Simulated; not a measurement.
# Stack of Y2C(OH)2 MXene under Y2COS MXene, unshifted in a perpendicular field

Aim: how the stack of Y2C(OH)2 MXene under Y2COS MXene, unshifted screens a field along its normal, and what the field does to its bands. A positive field points along +c.

Program: an electronic-structure code. Level of theory: plane-wave DFT, PBEsol-D3(BJ), built-in PAW, in the first sound run; inputs show where later runs differ. Results are calculated unless marked as measured.

## (1) The starting structure

The cell holds 12 atoms: 2 H, 3 O, 4 Y, 2 C and 1 S. Its edges and angles: a = 3.478 Å, b = 3.478 Å, c = 62.570 Å, α = 90.0°, β = 90.0°, γ = 120.0°. Regions: layer 1: Y2C(OH)2 MXene, 7 atoms (2 H, 2 O, 2 Y and 1 C); layer 2: Y2COS MXene, 5 atoms (1 S, 2 Y, 1 C and 1 O). Vacuum lies along c.

As a file:

```xyz
12
Lattice="3.4778 0.0000 0.0000 -1.7389 3.0118 0.0000 0.0000 0.0000 62.5699" Properties=species:S:1:pos:R:3
H     0.0000    2.0079   23.4000
O     0.0000    2.0079   24.3800
Y     1.7389    1.0039   25.6391
C     0.0000    0.0000   27.0113
Y     0.0000    2.0079   28.3835
O     1.7389    1.0039   29.6426
H     1.7389    1.0039   30.6226
S     0.0000    2.0079   33.2726
Y     1.7389    1.0039   35.1663
C     0.0000    0.0000   36.5385
Y     0.0000    2.0079   37.9108
O     1.7389    1.0039   39.1699
```

## (2) Relaxation

The starting cell is a guess, so the in-plane lattice and the atoms are relaxed first, with the slab cut off from its images along the normal.

Contents of input.yaml:

```yaml
crystal:
  lattice:
    - [3.47776, 0.0, 0.0]
    - [-1.73888, 3.0118285083, 0.0]
    - [0.0, 0.0, 62.569853263]
  atoms:
    - { symbol: H, position: [0.3333333333, 0.6666666667, 0.3739820182] }
    - { symbol: O, position: [0.3333333333, 0.6666666667, 0.389644513] }
    - { symbol: "Y", position: [0.6666666667, 0.3333333333, 0.4097673832] }
    - { symbol: C, position: [0.0, 0.0, 0.4316985747] }
    - { symbol: "Y", position: [0.3333333333, 0.6666666667, 0.4536297664] }
    - { symbol: O, position: [0.6666666667, 0.3333333333, 0.4737526366] }
    - { symbol: H, position: [0.6666666667, 0.3333333333, 0.4894151314] }
    - { symbol: S, position: [0.3333333333, 0.6666666667, 0.5317677958] }
    - { symbol: "Y", position: [0.6666666667, 0.3333333333, 0.5620327284] }
    - { symbol: C, position: [0.0, 0.0, 0.58396392] }
    - { symbol: "Y", position: [0.3333333333, 0.6666666667, 0.6058951116] }
    - { symbol: O, position: [0.6666666667, 0.3333333333, 0.6260179818] }
  periodic: [true, true, false]
kpoints:
  mp_grid: { grid: [12, 12, 1] }
hamiltonian:
  xc: pbesol
  dispersion: d3bj
scf:
  occupations: { method: fermi_dirac, width: 0.05 }
  convergence: { dr2_threshold: 1.0e-09 }
relax:
  f_tol: 0.004
  max_steps: 90
  cell: {}
output:
  write_potential: true
  write_density: true
  volumetric_format: npy
```

Run with:

```console
$ dft run input.yaml --threads 4 --pin off --max-ram 12288MiB --backend cpu --events-out ev --progress --plain --runs-dir out
```

Numbers of over 12 decimals in the logs are rounded to 6 here.

Log:

```text
Warning: relax.cell: scf.convergence.dr2_threshold = 1e-9 eV is looser than the 1.80699668117e-10 eV advised for a relaxation that steers and ends on the stress (1e-10 eV for each atom of the cell: 12, times the square of relax.cell.stress_2d_tol = 0.05 N/m over 25.8 Å (the atoms' height at the walk's start and 5 Å past either face), 1.940e-2 GPa, over a crystal's default 0.05). What an SCF threshold leaves in a stress goes as its square root, and in the free energy as the threshold itself, and one threshold admits the most on a small cell: [figures from the program's tests cut] Set scf.convergence.dr2_threshold to 1.80699668117e-10 eV or tighter. [rest of the remark cut]
Engine: dft, x86_64-unknown-linux-gnu
Pseudopotentials: kind: paw
Pseudopotential: H, paw, valence charge 1, recommended cutoff 420 eV (normal), H.paw
Pseudopotential: O, paw, valence charge 6, recommended cutoff 420 eV (normal), O.paw
Pseudopotential: Y, paw, valence charge 11, recommended cutoff 420 eV (normal), Y.paw
Pseudopotential: C, paw, valence charge 4, recommended cutoff 420 eV (normal), C.paw
Pseudopotential: S, paw, valence charge 6, recommended cutoff 420 eV (normal), S.paw
Functional definition: PBEsol
  exchange = pbesol_x
  correlation = pbesol_c
Crystal: 12 atoms, lattice volume = 655.383 Å³
Basis set: ecut = 420 eV, 12743 PW (Γ), exchange–correlation on 48×48×864 points (8 copies of the dense FFT grid, shifted against one another)
Bands: 51, of which v1, the nominal top of the filled ones, is band 39 counted from 1 (38 counted from 0)
Symmetry: 6 space group operations
Space group: P3m1 (ITA 156), of the structure as read, at distance tolerance 8.7e-5 Å
k-points: 19 of 144 (time reversal used)
Non-local potential: H, projectors of the file, l = 0: 2, l = 1: 1
Non-local potential: O, projectors of the file, l = 0: 2, l = 1: 2, l = 2: 1
Non-local potential: Y, projectors of the file, l = 0: 3, l = 1: 2, l = 2: 2, l = 3: 1
Non-local potential: C, projectors of the file, l = 0: 2, l = 1: 2, l = 2: 1
Non-local potential: S, projectors of the file, l = 0: 2, l = 1: 2, l = 2: 2
PAW form: soft (Blöchl's): semilocal exchange-correlation on the pseudo side does not see the compensation charge
PAW frozen core: O, regenerated for the run's functional, and the local potential with it (the file was generated under x = pbe(κ = 0.804, μ = 0.219515), c = pbe(β = 0.066725))
PAW frozen core: Y, regenerated for the run's functional, and the local potential with it (the file was generated under x = pbe(κ = 0.804, μ = 0.219515), c = pbe(β = 0.066725))
PAW frozen core: C, regenerated for the run's functional, and the local potential with it (the file was generated under x = pbe(κ = 0.804, μ = 0.219515), c = pbe(β = 0.066725))
PAW frozen core: S, regenerated for the run's functional, and the local potential with it (the file was generated under x = pbe(κ = 0.804, μ = 0.219515), c = pbe(β = 0.066725))
PAW one-centre angular grid: H, 110 points (default); XC on 64 Gauss nodes
PAW one-centre angular grid: O, 110 points (default); XC on 64 Gauss nodes
PAW one-centre angular grid: Y, 590 points (default); XC on 64 Gauss nodes
PAW one-centre angular grid: C, 110 points (default); XC on 64 Gauss nodes
PAW one-centre angular grid: S, 110 points (default); XC on 64 Gauss nodes
Initial density: superposition of atomic densities (neutral atoms: chi_scale 0, normalization atom), corrected by the library's trained network
Initial wavefunctions: pseudopotential atomic-orbital guess
Functional: x = pbesol(κ = 0.804, μ = 0.123457), c = pbesol(β = 0.046)
SCF iter   1: F=—  HF=-18283.572640 eV  |F-HF|=—  |Δ(HF+E_count)|=         —  Δρ=2.05e-2  dr2=1.58e2  ethr=1.77e-3  ⟨swp⟩=19.7  Hψ=7504  notcnv=0  defer=49
preconditioner: auto → LDOS  [insulator: Δε(μ)=0.127 eV  Ē_g=14.633 eV  σ=0.050 eV  W_gap=0.56  n_scr=38 (ndim 8)  ℏωp=12.1 eV  f_vac=0.712  D(μ)=4.30/eV (n_scr^D=20)  ε∞_Penn≈1.7  β→1.0]
SCF iter   2: F=—  HF=-18329.746254 eV  |F-HF|=—  |Δ(HF+E_count)|=    4.62e1  Δρ=1.19e-1  dr2=6.12e3  ethr=1.77e-3  ⟨swp⟩=16.2  Hψ=5712  notcnv=0  defer=113  recentre
SCF iter   3: F=—  HF=-18283.163002 eV  |F-HF|=—  |Δ(HF+E_count)|=    4.66e1  Δρ=1.71e-2  dr2=1.02e2  ethr=1.77e-3  ⟨swp⟩=6.7  Hψ=3280  notcnv=0  defer=50
SCF iter   4: F=—  HF=-18282.869209 eV  |F-HF|=—  |Δ(HF+E_count)|=   2.94e-1  Δρ=1.51e-2  dr2=8.73e1  ethr=1.77e-3  ⟨swp⟩=3.5  Hψ=1446  notcnv=0  defer=77
SCF iter   5: F=—  HF=-18282.269894 eV  |F-HF|=—  |Δ(HF+E_count)|=   5.99e-1  Δρ=4.78e-3  dr2=9.50e-1  ethr=1.77e-3  ⟨swp⟩=3.3  Hψ=1378  notcnv=0  defer=87
SCF iter   6: F=—  HF=-18282.218086 eV  |F-HF|=—  |Δ(HF+E_count)|=   5.18e-2  Δρ=2.72e-3  dr2=1.23e0  ethr=1.22e-3  ⟨swp⟩=2.6  Hψ=1164  notcnv=0  defer=88
SCF iter   7: F=—  HF=-18282.170843 eV  |F-HF|=—  |Δ(HF+E_count)|=   4.72e-2  Δρ=3.90e-3  dr2=1.67e0  ethr=1.22e-3  ⟨swp⟩=4.8  Hψ=1856  notcnv=0  defer=85
SCF iter   8: F=—  HF=-18282.169658 eV  |F-HF|=—  |Δ(HF+E_count)|=   1.18e-3  Δρ=3.59e-3  dr2=1.87e0  ethr=1.22e-3  ⟨swp⟩=4.3  Hψ=1580  notcnv=0  defer=95
SCF iter   9: F=—  HF=-18282.156809 eV  |F-HF|=—  |Δ(HF+E_count)|=   1.28e-2  Δρ=2.14e-3  dr2=1.41e-1  ethr=1.22e-3  ⟨swp⟩=3.9  Hψ=1324  notcnv=0  defer=76
SCF iter  10: F=—  HF=-18282.153203 eV  |F-HF|=—  |Δ(HF+E_count)|=   3.61e-3  Δρ=1.37e-3  dr2=8.20e-2  ethr=1.81e-4  ⟨swp⟩=5.5  Hψ=1622  notcnv=0  defer=79
SCF iter  11: F=—  HF=-18282.155046 eV  |F-HF|=—  |Δ(HF+E_count)|=   1.84e-3  Δρ=1.60e-3  dr2=1.52e-1  ethr=1.05e-4  ⟨swp⟩=4.0  Hψ=1186  notcnv=0  defer=86
SCF iter  12: F=—  HF=-18282.152720 eV  |F-HF|=—  |Δ(HF+E_count)|=   2.33e-3  Δρ=1.09e-3  dr2=1.11e-1  ethr=1.05e-4  ⟨swp⟩=2.7  Hψ=1089  notcnv=0  defer=81
SCF iter  13: F=—  HF=-18282.149509 eV  |F-HF|=—  |Δ(HF+E_count)|=   3.21e-3  Δρ=1.95e-4  dr2=5.35e-3  ethr=1.05e-4  ⟨swp⟩=3.6  Hψ=1143  notcnv=0  defer=86
SCF iter  14: F=—  HF=-18282.149722 eV  |F-HF|=—  |Δ(HF+E_count)|=   2.13e-4  Δρ=1.49e-4  dr2=3.72e-4  ethr=6.86e-6  ⟨swp⟩=3.2  Hψ=1511  notcnv=0  defer=87
SCF iter  15: F=—  HF=-18282.149699 eV  |F-HF|=—  |Δ(HF+E_count)|=   2.34e-5  Δρ=1.22e-4  dr2=4.04e-4  ethr=4.77e-7  ⟨swp⟩=3.6  Hψ=2017  notcnv=0  defer=82
SCF iter  16: F=—  HF=-18282.149700 eV  |F-HF|=—  |Δ(HF+E_count)|=   1.66e-6  Δρ=2.98e-5  dr2=2.40e-5  ethr=4.77e-7  ⟨swp⟩=3.3  Hψ=1785  notcnv=0  defer=81
SCF iter  17: F=—  HF=-18282.149701 eV  |F-HF|=—  |Δ(HF+E_count)|=   3.84e-7  Δρ=1.07e-5  dr2=1.10e-6  ethr=3.08e-8  ⟨swp⟩=3.0  Hψ=1821  notcnv=0  defer=79
[...]
SCF iter   1: F=—  HF=-18284.321408 eV  |F-HF|=—  |Δ(HF+E_count)|=         —  Δρ=1.56e-5  dr2=2.92e-7  ethr=5.53e-7  ⟨swp⟩=8.9  Hψ=12176  notcnv=0  defer=21
eigensolver tolerance schedule: the retry pair's looser diagonalisation over-reported the residual by 1474.92 of it (diagonalisation noise at 0.36 of the residual, at the tolerance the schedule requests for it); recorded, not acted on — ethr = c·dr2/N_el stays at c = 1.0e-1
preconditioner: auto → LDOS  [metal: Δε(μ)=0.051 eV  Ē_g=14.621 eV  σ=0.050 eV  W_gap=0.24  n_scr=36 (ndim 8)  ℏωp=11.9 eV  f_vac=0.741  D(μ)=6.84/eV (n_scr^D=26)  β→1.0]
SCF iter   2: F=—  HF=-18284.322235 eV  |F-HF|=—  |Δ(HF+E_count)|=   8.27e-4  Δρ=3.26e-6  dr2=4.17e-7  ethr=3.75e-10  ⟨swp⟩=5.3  Hψ=4005  notcnv=0  defer=24
SCF iter   3: F=—  HF=-18284.322235 eV  |F-HF|=—  |Δ(HF+E_count)|=   2.55e-8  Δρ=1.69e-6  dr2=6.90e-8  ethr=3.75e-10  ⟨swp⟩=2.1  Hψ=1209  notcnv=0  defer=24
SCF iter   4: F=—  HF=-18284.322234 eV  |F-HF|=—  |Δ(HF+E_count)|=   1.23e-6  Δρ=1.03e-6  dr2=2.88e-8  ethr=8.85e-11  ⟨swp⟩=2.7  Hψ=1271  notcnv=0  defer=24
SCF iter   5: F=—  HF=-18284.322235 eV  |F-HF|=—  |Δ(HF+E_count)|=   8.64e-7  Δρ=3.84e-7  dr2=1.15e-9  ethr=3.70e-11  ⟨swp⟩=2.5  Hψ=1351  notcnv=0  defer=24
iter 6 met the thresholds in force, and the SCF goes on: an eigenvalue changes by 4.41 meV, over its tolerance of 1.17 meV (output.eigenvalues, Limitations)
SCF iter   6: F=-18284.322235 eV  HF=-18284.322235 eV  |F-HF|=4.58e-8  |Δ(HF+E_count)|=   3.32e-7  Δρ=9.80e-8  dr2=3.43e-10  ethr=1.28e-12  ⟨swp⟩=44.7  Hψ=9350  notcnv=0
iter 7 met the thresholds in force, and the SCF goes on: an eigenvalue changes by 3.35 meV, over its tolerance of 1.04 meV (output.eigenvalues, Limitations)
SCF iter   7: F=-18284.322235 eV  HF=-18284.322235 eV  |F-HF|=2.42e-8  |Δ(HF+E_count)|=   2.22e-8  Δρ=5.67e-8  dr2=5.18e-11  ethr=1.00e-12  ⟨swp⟩=14.0  Hψ=6169  notcnv=0
Mixer restart at iter 7: flushing history
SCF iter   8: F=-18284.322235 eV  HF=-18284.322235 eV  |F-HF|=1.36e-7  |Δ(HF+E_count)|=   2.54e-8  Δρ=7.17e-7  dr2=1.37e-7  ethr=1.00e-12  ⟨swp⟩=2.0  Hψ=1277  notcnv=0  κ⁻¹=1.0e0(r=1)
SCF iter   9: F=-18284.322235 eV  HF=-18284.322235 eV  |F-HF|=9.87e-9  |Δ(HF+E_count)|=  5.35e-10  Δρ=2.92e-7  dr2=1.00e-8  ethr=1.00e-12  ⟨swp⟩=1.9  Hψ=1007  notcnv=0  κ⁻¹=2.3e-3(r=2)
SCF iter  10: F=-18284.322235 eV  HF=-18284.322235 eV  |F-HF|=1.16e-10  |Δ(HF+E_count)|=  5.64e-10  Δρ=7.72e-8  dr2=2.17e-10  ethr=1.00e-12  ⟨swp⟩=17.1  Hψ=6628  notcnv=0
the search or the solves at the SCF's close seem to have found levels that the self-consistency loop had missed (the run counts 1). By its estimate they hold under 1e-12 electrons; where the run keeps them, the occupations were computed again with them
SCF 19 converged in 10 iterations: F = -18284.322235 eV  dr2 = 2.17e-10
relax step  19: F+E_penalty+E_count = -18284.32223521 eV  Δ(F+E_penalty+E_count) = -6.082e-4 eV  max|allowed force component| = 1.596e-3 eV/Å  Δτ_max = 0.0000 Å  P = +0.005 N/m  Ω = 684.881 Å³  fix = [c, alpha, beta]  reactions: c +0.000 N/m  stress off target by 5.05e-3 N/m on what of the cell is left free  SCF on the basis re-selected at this cell (its energy is not comparable with the rows above)  (10 SCF iters)
basis re-selected at this cell: Δ(F+E_penalty+E_count) = -6.082e-4 eV, ΔP = +0.005 N/m vs the last step (what re-selecting the basis moved, of the pressure what is left beyond the Pulay correction that the steps carried, after the strain that the cell walked since its last selection, with what the two solves' SCF thresholds leave and, on support functions, any second-order correction that the steps lacked; it is no m [...]
WARN: The output density's exchange-correlation potential varies sharply where the density is thin. Do not read a vacuum level from v_tot or v_xc, or from such a field of the output density. On a cell that repeats whose density bears no net charge and no dipole along the vacuum's axis use v_es (v_loc + v_h of the components); under efield.dipole_correction with no amplitude use v_es + v_field, which holds any externa [...]
SCF converged after 10 iterations
an eigenvalue changed by more than its tolerance at an iteration that met the thresholds in force, so the SCF went on 2 times, its first undamped step at iteration 7: the last check found none over its tolerance
Free energy (F): -18284.322235 eV
Harris-Foulkes:  -18284.322235 eV  (|F-HF|=1.16e-10)
Internal energy: -18284.267131 eV  (E = F + TS)
E sigma→0 (E₀):  -18284.294683 eV
Entropy (-TS):   -0.055104 eV (-4.592 meV/atom)
Fermi energy:    -3.643501 eV
--- Per-component energies (eV) ---
  E_band       = -1378.203721
  E_kinetic    = 2060.190950
  E_local      = -535916.009527  (includes V_loc(G=0)·N_el)
  E_nonlocal   = 436.327269
  E_hartree    = 266847.063369
  E_xc         = -1119.597513
  E_vxc        = -1308.701764  (∫ρ·V_xc dr)
  E_paw        = -12325.801961  (= ΣΔE_a)
  E_vpaw       = -344.138746  (= ΣTr[D̂ρ^β])
  E_aug_tail   = 0.005089  (compensation charges beyond the density's cutoff)
  E_ewald      = 261734.925940
  E_disp       = -2.175851  (pairwise vdW)
  E_core_change = 0.805105  (= ΣΔE_core)
  E_smearing   = -0.055104  (= −TS)
  E_closure    = 0.000000  (closes the sum)
  Σ components = -18284.322235   (vs F -18284.322235, Δ=0.00e0)
--- Forces (eV/Å), atoms counted from 1 ---
  atom   1  H      0.00000000    -0.00000000     0.00014797
  atom   2  O      0.00000000    -0.00000000     0.00018492
  atom   3  Y     -0.00000000    -0.00000000     0.00006011
  atom   4  C      0.00000000    -0.00000000     0.00159528
  atom   5  Y     -0.00000000     0.00000000    -0.00112008
  atom   6  O      0.00000000    -0.00000000    -0.00131511
  atom   7  H      0.00000000    -0.00000000     0.00076801
  atom   8  S      0.00000000    -0.00000000    -0.00091983
  atom   9  Y      0.00000000     0.00000000     0.00073708
  atom  10  C      0.00000000     0.00000000     0.00009938
  atom  11  Y      0.00000000     0.00000000    -0.00013382
  atom  12  O     -0.00000000    -0.00000000    -0.00010703
  max |Σ_I F_I| component: 3.12e-6 eV/Å
--- 2D stress c σ (N/m, compression-positive) ---
        0.005051       0.000000      -0.000000
        0.000000       0.005051      -0.000000
       -0.000000      -0.000000       0.000000
  P = ½ c Tr σ = 0.0051 N/m
--- Band table (eV; the first three rows and the last of 19) ---
  k-point 0: bands = [... 35 lower, -3.9544, -3.3530, -3.3530, -2.9361, -2.8422, -2.8422, -1.8450, -1.4391, ... 8 higher]
  k-point 1: bands = [... 35 lower, -3.8630, -3.5963, -3.4106, -3.1945, -2.9582, -2.8037, -1.7339, -1.3277, ... 8 higher]
  k-point 2: bands = [... 35 lower, -4.2171, -4.0944, -3.5341, -3.5071, -3.1965, -2.5238, -1.4073, -1.0257, ... 8 higher]
  k-point 18: bands = [... 35 lower, -5.0246, -4.7651, -4.2676, -4.2638, -4.0184, -0.2169, 0.3110, 0.3340, ... 8 higher]
  the weakly bound empty levels are not read free of the cell's end (no_gap_told)
--- Relaxed structure (17 steps of the walk, 15 accepted, 2 SCFs on fresh bases) ---
  F+E_penalty+E_count = -18284.32223521 eV   max|allowed force component| = 1.596e-3 eV/Å   (the final SCF, on the basis selected at the relaxed cell)
  cell:  # Å, volume = 684.8814 Å³
    - [3.555165, 0, 0]
    - [-1.777583, 3.078863, 0]
    - [0, 0, 62.569853263]
  atoms:
    - { symbol: H, position: [0.333333, 0.666667, 0.385315] }
    - { symbol: O, position: [0.333333, 0.666667, 0.400835] }
    - { symbol: Y, position: [0.666667, 0.333333, 0.421197] }
    - { symbol: C, position: [0, 0, 0.442487] }
    - { symbol: Y, position: [0.333333, 0.666667, 0.467135] }
    - { symbol: O, position: [0.666667, 0.333333, 0.481691] }
    - { symbol: H, position: [0.666667, 0.333333, 0.497622] }
    - { symbol: S, position: [0.333333, 0.666667, 0.518800] }
    - { symbol: Y, position: [0.666667, 0.333333, 0.546116] }
    - { symbol: C, position: [0, 0, 0.567461] }
    - { symbol: Y, position: [0.333333, 0.666667, 0.595877] }
    - { symbol: O, position: [0.666667, 0.333333, 0.607032] }
```

Run time: 6 min. Hardware: 4 threads of Intel Xeon Platinum 8488C (Sapphire Rapids), shared host; peak memory 1.5 GiB.

The steps of the relaxation:

| step | energy less that of the first step (eV) | largest force component (eV/Å) | volume (Å³) |
| --- | --- | --- | --- |
| 1 | 0.0000 | 5.3660 | 655.38 |
| 2 | -1.2662 | 2.4585 | 658.60 |
| 3 | -1.5653 | 0.5470 | 667.50 |
| 4 | -1.7184 | 0.3817 | 670.58 |
| 5 | -1.8644 | 0.2612 | 671.72 |
| 6 | -2.0143 | 0.2481 | 673.41 |
| 7 | -2.1175 | 0.1744 | 675.75 |
| 8 | -2.1523 | 0.1287 | 682.24 |
| 9 | -1.6981 | 3.0879 | 684.74 |
| 10 | -2.0660 | 0.9420 | 689.46 |
| 11 | -2.1522 | 0.0917 | 684.16 |
| 12 | -2.1528 | 0.0170 | 684.02 |
| 13 | -2.1531 | 0.0147 | 683.59 |
| 14 | -2.1531 | 0.0048 | 683.61 |
| 15 | -2.1531 | 0.0002 | 683.64 |
| 16* | -2.1720 | 0.0021 | 683.64 |
| 17 | -2.1716 | 0.0123 | 684.88 |
| 18 | -2.1716 | 0.0016 | 684.88 |
| 19* | -2.1722 | 0.0016 | 684.88 |

Relaxation steps marked * repeat the geometry before them on a plane-wave basis chosen anew for their cell, so energy and pressure can jump there. Relaxation steps 9, 10 were tried and not accepted.

The run keeps the 6 symmetry operations that it works with, so distortions that break them were not tested.

| cell as run | before | after | change |
| --- | --- | --- | --- |
| a (Å) | 3.478 | 3.555 | +2.2 % |
| b (Å) | 3.478 | 3.555 | +2.2 % |

The atoms that moved most (Å, along periodic axes as changes of fractional coordinates times the final cell, across vacuum about the mean position):

| atom | dx | dy | dz | length |
| --- | --- | --- | --- | --- |
| O12 | 0.000 | 0.000 | -1.188 | 1.188 |
| C10 | 0.000 | 0.000 | -1.033 | 1.033 |
| Y9 | 0.000 | 0.000 | -0.996 | 0.996 |
| Y5 | 0.000 | 0.000 | 0.845 | 0.845 |
| S8 | 0.000 | 0.000 | -0.811 | 0.811 |
| Y3 | 0.000 | 0.000 | 0.715 | 0.715 |
| H1 | 0.000 | 0.000 | 0.709 | 0.709 |
| O2 | 0.000 | 0.000 | 0.700 | 0.700 |

Final coordinates:

```xyz
12
Lattice="3.5552 0.0000 0.0000 -1.7776 3.0789 0.0000 0.0000 0.0000 62.5699" Properties=species:S:1:pos:R:3
H     0.0000    2.0526   24.1091
O     0.0000    2.0526   25.0802
Y     1.7776    1.0263   26.3542
C     0.0000    0.0000   27.6863
Y     0.0000    2.0526   29.2286
O     1.7776    1.0263   30.1393
H     1.7776    1.0263   31.1361
S     0.0000    2.0526   32.4613
Y     1.7776    1.0263   34.1704
C     0.0000    0.0000   35.5059
Y     0.0000    2.0526   37.2839
O     1.7776    1.0263   37.9819
```

Numbers from this step:

```yaml
energy_at_zero_smearing: -18284.2947 eV
```

The lattice constant a goes from 3.478 to 3.555 Å.

(Part 1 of 4 ends here.)

[Logs are printed without paths, hosts, clocks, repeated set-up lines and the standing remarks that a program may print on its own settings, such as how far it seeks lower states.]

[Hosts, paths, dates, database ids (printed as entryN), source tags and the programs' standing remarks are cut or masked in the printed files.]

[Maps of the electrostatic potential energy from the program leave out the sawtooth potential of an applied field or a dipole correction, so their vacuum need not be flat; planar profiles and work functions include it.]
